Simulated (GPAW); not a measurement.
**Screening of a field by puckered GeSe monolayer**

Aim: the dipole that a field along the normal induces in puckered GeSe monolayer.

Calculated with GPAW 26.7.0; GPAW, PAW setups; layer in a repeated cell with vacuum, relaxation of atoms and in-plane cell, in the first sound run; inputs show where later runs differ.

Most raw output is cut from this account.

## (1) Starting point

The cell holds 4 atoms: 2 Ge and 2 Se. Its edges and angles: a = 4.260 Å, b = 3.980 Å, c = 16.596 Å, α = 90.0°, β = 90.0°, γ = 90.0°. Vacuum lies along c.

## (2) Relaxing the atoms

The atoms are relaxed first, since the surface dipole, and with it the work function, follows the positions of the outer layers.

File run.py:

```python
import json
import numpy as np
from ase import Atoms
from ase.filters import FrechetCellFilter
from ase.optimize import BFGS
from gpaw import GPAW, PW

slab = Atoms(
    ['Ge', 'Se', 'Se', 'Ge'],
    positions=[
        [0.25560, 0.00000, 7.00000],
        [1.87440, 1.99000, 7.10000],
        [4.00440, 0.00000, 9.49600],
        [2.38560, 1.99000, 9.59600]],
    cell=[[4.26, 0.0, 0.0], [0.0, 3.98, 0.0], [0.0, 0.0, 16.596]],
    pbc=[True, True, True])

slab.calc = GPAW(mode=PW(600), xc='PBE', kpts={'size': (7, 7, 1), 'gamma': True},
                 occupations={'name': 'fermi-dirac', 'width': 0.05}, nbands='200%',
                 convergence={'density': 1e-05}, maxiter=200,
                 symmetry={'tolerance': 1e-3}, txt='slab.txt')
result = {}
# The in-plane cell is free; stress needs a cell that repeats along all three vectors
path = []
opt = BFGS(FrechetCellFilter(slab, mask=[1, 1, 0, 0, 0, 1]), maxstep=0.2)
opt.attach(lambda: path.append((slab.get_potential_energy(), slab.positions.tolist(), slab.get_forces().tolist())))
result['relaxed'] = bool(opt.run(fmax=0.02, steps=45))
result['path'] = path
result['cell'] = slab.cell.tolist()
print('in-plane lattice', slab.cell.cellpar().round(4)[[0, 1, 5]])
energy = slab.get_potential_energy()
fermi = slab.calc.get_fermi_level()
v = slab.calc.get_electrostatic_potential().mean((0, 1)) - fermi
n = slab.calc.get_pseudo_density().mean((0, 1))
L = slab.cell[2, 2]
z = np.arange(len(v)) * L / len(v)
low, high = slab.positions[:, 2].min(), slab.positions[:, 2].max()
below, above = np.interp([low - 4.8, high + 4.8], z, v)
slopes = [np.interp(x, z, np.gradient(v, z)) for x in (low - 4.8, high + 4.8)]
eps = np.array([[slab.calc.get_eigenvalues(k, s) for k in range(len(slab.calc.get_ibz_k_points()))]
                for s in range(slab.calc.get_number_of_spins())]) - fermi
top, bottom = eps[eps < 0].max(), eps[eps > 0].min()
dipole = slab.get_dipole_moment()[2]
print(f'energy {energy:.4f} eV, Fermi level {fermi:.4f} eV, dipole {dipole:.5f} e A')
print(f'potential 4.8 A off the faces, from the Fermi level: lower {below:.4f} eV, upper {above:.4f} eV')
print(f'slope of the potential there: lower {slopes[0]:.5f}, upper {slopes[1]:.5f} eV/A')
print(f'nearest levels on the mesh: {top:.4f} and {bottom:.4f} eV')
print('magnetic moment', round(slab.get_magnetic_moment(), 3))
result.update(energy=energy, fermi=fermi, dipole=dipole, below=below, above=above, slopes=slopes, edges=[top, bottom],
              z=z.tolist(), v=v.tolist(), n=n.tolist(), positions=slab.positions.tolist(),
              forces=slab.get_forces(apply_constraint=False).tolist(), moments=slab.get_magnetic_moments().tolist())
json.dump(result, open('result.json', 'w'))
```

The run is started by

```bash
$ OMP_NUM_THREADS=1 OPENBLAS_NUM_THREADS=1 python run.py
```

Wall time 17 min (1 thread of Arm Neoverse V1, shared host); peak memory 0.66 GiB.

Numbers from this step:

```yaml
dipole_along_the_normal: 0.001139 e·Å
levels_nearest_the_fermi_level_on_the_mesh: -0.6056, 0.6391 eV from the Fermi level
```

Table of electrostatic potential energy of an electron (without an applied field's), less the Fermi level, planar mean by z:

```
z (Å)  electrostatic potential energy of an electron (without an applied field's), less the Fermi level, planar mean (eV)
  0.0                                                                                                                3.99
  0.5                                                                                                                3.99
  1.0                                                                                                                3.99
  1.5                                                                                                                3.99
  2.0                                                                                                                3.99
  2.5                                                                                                                3.99
  3.0                                                                                                                3.99
  3.5                                                                                                                3.99
  4.0                                                                                                                3.98
  4.5                                                                                                                3.96
  5.0                                                                                                                3.85
  5.5                                                                                                                3.38
  6.0                                                                                                                1.33
  6.5                                                                                                               -6.76
  7.0                                                                                                               -21.1
  7.5                                                                                                               -9.40
  8.0                                                                                                              -0.157
  8.5                                                                                                               0.510
  9.0                                                                                                               -6.70
  9.5                                                                                                               -20.8
 10.0                                                                                                               -9.68
 10.5                                                                                                               0.470
 11.0                                                                                                                3.18
 11.5                                                                                                                3.81
 12.0                                                                                                                3.95
 12.5                                                                                                                3.98
 13.0                                                                                                                3.99
 13.5                                                                                                                3.99
 14.0                                                                                                                3.99
 14.5                                                                                                                3.99
 15.0                                                                                                                3.99
 15.5                                                                                                                3.99
 16.0                                                                                                                3.99
 16.5                                                                                                                3.99
```

The pseudo valence density, planar mean oscillates, so the rows of the table below give means over windows of 0.86 Å about each position, cut where the curve ends. Its maxima inside the range that stand out by 2 % of the span (Å: e/Å³): 6.57: 0.367, 7.43: 0.336, 9.16: 0.336, 10.03: 0.367. Its minima: 7.09: 0.123, 8.30: 0.145, 9.51: 0.123.

Pseudo valence density, planar mean against z; means over each step:

```
z (Å)  pseudo valence density, planar mean (e/Å³)
 3.01                                      2.5e-5
 3.87                                      3.1e-4
 4.73                                     0.00398
 5.59                                      0.0499
 6.45                                       0.267
 7.31                                       0.245
 8.17                                       0.177
 9.03                                       0.260
 9.89                                       0.263
10.75                                      0.0992
11.61                                     0.00870
12.47                                      6.7e-4
13.33                                      5.4e-5
14.19                                      4.6e-6
```

The relaxation lowered the energy of the cell by 0.0882 eV (energies extrapolated to zero smearing; the optimiser's log prints free energies). The largest force left on a free atom is 0.0073 eV/Å.

## (3) The slab's potential

With the geometry fixed, the planar mean of the potential gives the vacuum level on each side.

This step: GPAW, PAW setups; slab in vacuum (GPAW 26.7.0).

run.py: that of step 2 with these lines changed.

```diff
@@ -3,4 +3,2 @@
 from ase import Atoms
-from ase.filters import FrechetCellFilter
-from ase.optimize import BFGS
 from gpaw import GPAW, PW
@@ -10,22 +8,15 @@
     positions=[
-        [0.25560, 0.00000, 7.00000],
-        [1.87440, 1.99000, 7.10000],
-        [4.00440, 0.00000, 9.49600],
-        [2.38560, 1.99000, 9.59600]],
-    cell=[[4.26, 0.0, 0.0], [0.0, 3.98, 0.0], [0.0, 0.0, 16.596]],
-    pbc=[True, True, True])
+        [0.17928, 0.00000, 7.09717],
+        [1.94743, 1.98916, 7.00000],
+        [4.07421, 0.00000, 9.61104],
+        [2.30606, 1.98916, 9.51382]],
+    cell=[[4.25356, -0.0, 0.0], [0.0, 3.97833, 0.0], [0.0, 0.0, 16.611]],
+    pbc=[True, True, False])
 
-slab.calc = GPAW(mode=PW(600), xc='PBE', kpts={'size': (7, 7, 1), 'gamma': True},
+slab.calc = GPAW(mode=PW(400), xc='PBE', kpts={'size': (7, 7, 1), 'gamma': True},
                  occupations={'name': 'fermi-dirac', 'width': 0.05}, nbands='200%',
                  convergence={'density': 1e-05}, maxiter=200,
+                 poissonsolver={'dipolelayer': 'xy'},
                  symmetry={'tolerance': 1e-3}, txt='slab.txt')
 result = {}
-# The in-plane cell is free; stress needs a cell that repeats along all three vectors
-path = []
-opt = BFGS(FrechetCellFilter(slab, mask=[1, 1, 0, 0, 0, 1]), maxstep=0.2)
-opt.attach(lambda: path.append((slab.get_potential_energy(), slab.positions.tolist(), slab.get_forces().tolist())))
-result['relaxed'] = bool(opt.run(fmax=0.02, steps=45))
-result['path'] = path
-result['cell'] = slab.cell.tolist()
-print('in-plane lattice', slab.cell.cellpar().round(4)[[0, 1, 5]])
 energy = slab.get_potential_energy()
```

The job ended after 25 s (1 thread; peak memory 0.21 GiB).

Numbers from this step:

```
dipole along the normal                    : 0.001147 e·Å
levels nearest the Fermi level on the mesh : -0.6061, 0.6396 eV from the Fermi level
upper work function                        : 3.990 eV
lower work function                        : 3.989 eV
upper ionisation energy                    : 4.596 eV
```

The electrostatic potential energy of an electron (without an applied field's), less the Fermi level, planar mean by z:

z (Å), electrostatic potential energy of an electron (without an applied field's), less the Fermi level, planar mean (eV) and a bar from the least value:
```
        0        4.0 ##############################
        1        4.0 ##############################
        2        4.0 ##############################
        3        4.0 ##############################
        4        4.0 ##############################
        5        3.9 ##############################
        6        1.4 ###########################
        7      -20.8 
        8       -0.2 #########################
        9       -6.6 #################
       10       -9.9 #############
       11        3.2 #############################
       12        3.9 ##############################
       13        4.0 ##############################
       14        4.0 ##############################
       15        4.0 ##############################
       16        4.0 ##############################
```

Table of pseudo valence density, planar mean by z:

```
z (Å)  pseudo valence density, planar mean (e/Å³)
 0.00                                     -2.9e-6
 0.42                                     -2.8e-6
 0.83                                     -2.5e-6
 1.25                                     -1.9e-6
 1.87                                      1.8e-6
 2.28                                      2.5e-6
 2.70                                      6.8e-6
 3.11                                      2.3e-5
 3.53                                      8.1e-5
 3.95                                      2.8e-4
 4.36                                      9.6e-4
 4.78                                     0.00330
 5.40                                      0.0213
 5.81                                      0.0713
 6.23                                       0.209
 6.64                                       0.369
 7.06                                       0.117
 7.47                                       0.340
 7.89                                       0.209
 8.51                                       0.160
 8.93                                       0.291
 9.34                                       0.242
 9.76                                       0.241
10.17                                       0.315
10.59                                       0.125
11.00                                      0.0394
11.63                                     0.00616
12.04                                     0.00179
12.46                                      5.3e-4
12.87                                      1.6e-4
13.29                                      4.9e-5
13.70                                      1.5e-5
14.12                                      4.7e-6
14.53                                      7.7e-7
15.16                                      2.0e-6
15.57                                      2.4e-6
15.99                                      2.7e-6
16.40                                      2.9e-6
```

The layer is gapped, so the Fermi level lies somewhere inside the gap, set by smearing and numerics, and these work functions are no property of the material; the band edges below the vacuum level are. The potential is flat to 2.9e-4 eV/Å where it is read, so the vacuum is wide enough.

## (4) In a field

A uniform field along the normal polarises the slab; the atoms stay fixed, so this is the electronic response alone.

run.py: that of step 3 with these lines changed.

```diff
@@ -4,2 +4,3 @@
 from gpaw import GPAW, PW
+from gpaw.external import ConstantElectricField
 
@@ -19,2 +20,3 @@
                  poissonsolver={'dipolelayer': 'xy'},
+                 external=ConstantElectricField(-0.2, [0, 0, 1]),
                  symmetry={'tolerance': 1e-3}, txt='slab.txt')
```

It took 38 s on 1 thread; peak memory 0.25 GiB.

Numbers from this step:

```yaml
dipole_along_the_normal: -0.09516 e·Å
levels_nearest_the_fermi_level_on_the_mesh: -0.6060, 0.6394 eV from the Fermi level
potential_below_the_slab_the_applied_field_s_own_ramp_left_out: 3.483 eV from the Fermi level
potential_above_the_slab_the_applied_field_s_own_ramp_left_out: 4.501 eV from the Fermi level
```

Electrostatic potential energy of an electron (without an applied field's), less the Fermi level, planar mean against z:

z (Å), electrostatic potential energy of an electron (without an applied field's), less the Fermi level, planar mean (eV) and a bar from the least value:
```
        0        4.0 #############################
        1        3.5 #############################
        2        3.5 #############################
        3        3.5 #############################
        4        3.5 #############################
        5        3.4 #############################
        6        1.0 ##########################
        7      -21.1 
        8       -0.3 ########################
        9       -6.4 #################
       10       -9.6 #############
       11        3.6 #############################
       12        4.5 ##############################
       13        4.5 ##############################
       14        4.5 ##############################
       15        4.5 ##############################
       16        4.5 ##############################
```

The dipole is now -0.0952 e Å, against 0.0011 in the run without a field.

## (5) Field on

run.py: that of step 4 with these lines changed.

```diff
@@ -20,3 +20,3 @@
                  poissonsolver={'dipolelayer': 'xy'},
-                 external=ConstantElectricField(-0.2, [0, 0, 1]),
+                 external=ConstantElectricField(-0.1, [0, 0, 1]),
                  symmetry={'tolerance': 1e-3}, txt='slab.txt')
```

Wall time 38 s (1 thread); peak memory 0.24 GiB.

Numbers from this step:

```
dipole along the normal                                         : -0.04758 e·Å
levels nearest the Fermi level on the mesh                      : -0.6060, 0.6396 eV from the Fermi level
potential below the slab, the applied field's own ramp left out : 3.736 eV from the Fermi level
potential above the slab, the applied field's own ramp left out : 4.245 eV from the Fermi level
```

The electrostatic potential energy of an electron (without an applied field's), less the Fermi level, planar mean by z:

z (Å), electrostatic potential energy of an electron (without an applied field's), less the Fermi level, planar mean (eV) and a bar from the least value:
```
      0.0        4.0 ##############################
      0.5        3.7 #############################
      1.0        3.7 #############################
      1.5        3.7 #############################
      2.0        3.7 #############################
      2.5        3.7 #############################
      3.0        3.7 #############################
      3.5        3.7 #############################
      4.0        3.7 #############################
      4.5        3.7 #############################
      5.0        3.6 #############################
      5.5        3.2 #############################
      6.0        1.2 ##########################
      6.5       -6.8 #################
      7.0      -20.9 
      7.5       -9.7 #############
      8.0       -0.2 #########################
      8.5        0.6 ##########################
      9.0       -6.5 #################
      9.5      -20.4 #
     10.0       -9.8 #############
     10.5        0.6 ##########################
     11.0        3.4 #############################
     11.5        4.0 ##############################
     12.0        4.2 ##############################
     12.5        4.2 ##############################
     13.0        4.2 ##############################
     13.5        4.2 ##############################
     14.0        4.2 ##############################
     14.5        4.2 ##############################
     15.0        4.2 ##############################
     15.5        4.2 ##############################
     16.0        4.2 ##############################
     16.5        4.1 ##############################
```

The dipole is now -0.0476 e Å, against 0.0011 in the run without a field.

(Part 1 of 2 ends here.)

[Logs are printed without paths, hosts, clocks, repeated set-up lines and the standing remarks that a program may print on its own settings, such as how far it seeks lower states.]

[Hosts, paths, dates, database ids (printed as entryN), source tags and the programs' standing remarks are cut or masked in the printed files.]
